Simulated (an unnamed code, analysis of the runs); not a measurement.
# Scatterers in a Pb-Sn chain started as a zigzag, part 2 of 2

Which defect blocks the current most, and in which spin?

unnamed code; DFT PBE, plane waves, PAW; relaxation of a chain's period (the session's first sound run).

So far, conductance of the junction (G₀): step 5 (the open system) 1.65.

## 7. A repeat with changed settings

This step: DFT PBE, plane waves, PAW; transmission of a junction in a chain; changed: output.transmission.reduced_basis = false, output.transmission.temperature = 600.0 (unnamed code).

The atoms of the transmission run (one Pb replaced by Sb) are kept and the input is varied, to see whether the result depends on it.

input.yaml reads:

```yaml
crystal:
  lattice:
    - [9.0, 0.0, 0.0]
    - [0.0, 7.5, 0.0]
    - [0.0, 0.0, 33.3106348881]
  atoms:
    - { symbol: Pb, position: [0.414691956, 0.5, 1.0e-10] }
    - { symbol: Sn, position: [0.585308044, 0.5, 0.0714285711] }
    - { symbol: Pb, position: [0.414691956, 0.5, 0.1428571431] }
    - { symbol: Sn, position: [0.585308044, 0.5, 0.2142857141] }
    - { symbol: Pb, position: [0.414691956, 0.5, 0.2857142861] }
    - { symbol: Sn, position: [0.585308044, 0.5, 0.3571428571] }
    - { symbol: Sb, position: [0.4069298738, 0.5, 0.4249748354] }
    - { symbol: Sn, position: [0.5727856185, 0.5, 0.4941478429] }
    - { symbol: Pb, position: [0.414691956, 0.5, 0.5714285711] }
    - { symbol: Sn, position: [0.585308044, 0.5, 0.6428571431] }
    - { symbol: Pb, position: [0.414691956, 0.5, 0.7142857141] }
    - { symbol: Sn, position: [0.585308044, 0.5, 0.7857142861] }
    - { symbol: Pb, position: [0.414691956, 0.5, 0.8571428571] }
    - { symbol: Sn, position: [0.585308044, 0.5, 0.9285714286] }
kpoints:
  mp_grid: { grid: [1, 1, 4] }
scf:
  occupations: { method: fermi_dirac, width: 0.05 }
hamiltonian:
  xc: pbe
output:
  transmission:
    e_range: [-2, 2]
    de: 0.035
    kmesh: [1, 1]
    reduced_basis: false
    leads: [[12, 0]]
    temperature: 600.0
  dos: { projected: true, e_range: [-4, 3] }
  write_potential: true
  write_density: true
  volumetric_format: npy
```

The run is started by

```console
> dft run input.yaml --threads 4 --pin off --max-ram 8192MiB --backend cpu --events-out ev --progress --plain --runs-dir out
```

Run time: 3.9 min. Hardware: 4 threads of Intel Xeon 6975P-C (Granite Rapids), shared host; peak memory 5.2 GiB.

Numbers from this step:

| Quantity | Value |
| --- | --- |
| conductance of the junction | 1.637 G₀ |

Transmission, one spin against energy, zero at the Fermi level:

```
energy (eV)  transmission, one spin
     -2.000                       0
     -1.790                       0
     -1.615                       0
     -1.405                   0.399
     -1.195                   0.840
     -1.055                   0.907
     -0.985                   0.896
     -0.810                  0.0254
     -0.600                    1.35
     -0.390                    1.53
     -0.215                    1.65
     -0.110                    1.67
     -0.005                    1.65
      0.205                    1.50
      0.415                    1.27
      0.590                    1.13
      0.800                   0.228
      1.010                   0.811
      1.185                   0.888
      1.395                    1.48
      1.605                    1.73
      1.815                    1.67
```

Table of open channels of the lead, one spin by energy, zero at the Fermi level:

energy (eV), open channels of the lead, one spin and a bar:
```
   -1.510       0.00 
   -1.405       2.00 ##############################
   -1.300       2.00 ##############################
   -1.195       2.00 ##############################
   -1.090       2.00 ##############################
   -0.985       2.00 ##############################
   -0.915       2.00 ##############################
   -0.810       1.00 ###############
   -0.705       2.00 ##############################
   -0.600       2.00 ##############################
   -0.495       2.00 ##############################
   -0.390       2.00 ##############################
   -0.285       2.00 ##############################
   -0.215       2.00 ##############################
   -0.110       2.00 ##############################
   -0.005       2.00 ##############################
    0.100       2.00 ##############################
    0.205       2.00 ##############################
    0.310       2.00 ##############################
    0.415       2.00 ##############################
    0.485       2.00 ##############################
    0.590       2.00 ##############################
    0.695       1.00 ###############
    0.800       2.00 ##############################
    0.905       2.00 ##############################
    1.010       1.00 ###############
    1.115       1.00 ###############
    1.185       1.00 ###############
    1.290       1.00 ###############
    1.395       2.00 ##############################
    1.500       2.00 ##############################
    1.605       2.00 ##############################
    1.710       2.00 ##############################
    1.815       2.00 ##############################
    1.885       2.00 ##############################
```

It took 3.9 min against 53 s for the run it varies, and the conductance is 1.64 G₀ against 1.65 G₀.

The two runs compared:

```
                                                    quantity  this run  the run it varies  difference
transmission at the energy nearest the Fermi level, one spin    1.6545             1.6545     -5.4e-7
                            conductance of the junction (G₀)    1.6370             1.6486     -0.0117
```

## 8. Outcome

- conductance of the perfect wire: 2.00 G₀
- conductance, one Pb replaced by Sb: 1.65 G₀
- thermopower, one Pb replaced by Sb: 1.70 μV/K

Summed over the computed window, 64 % of the lead's open channels pass the defect; the conductance at 300 K is 1.65 G₀. With one Pb replaced by Sb, 82 % of the conductance of that run's own lead (2.00 G₀) is left. Transport is coherent and elastic here: the atoms are frozen, so scattering by vibrations plays no part. The free region is short: held atoms still bear up to 0.5 eV/Å after a relaxation, and in that cell it isn't centred on the defect. Spin-orbit coupling is left out, which matters for the bands of heavy atoms. In 2 runs the program finds the step of the lead's Hamiltonian too large, so longer leads may change the transmission. A cell with an odd number of electrons ran without spin; a level of the scatterer near the Fermi level could split if spin were allowed.

[Logs are printed without paths, hosts, clocks, repeated set-up lines and the standing remarks that a program may print on its own settings, such as how far it seeks lower states.]

[Hosts, paths, dates, database ids (printed as entryN), source tags and the programs' standing remarks are cut or masked in the printed files.]
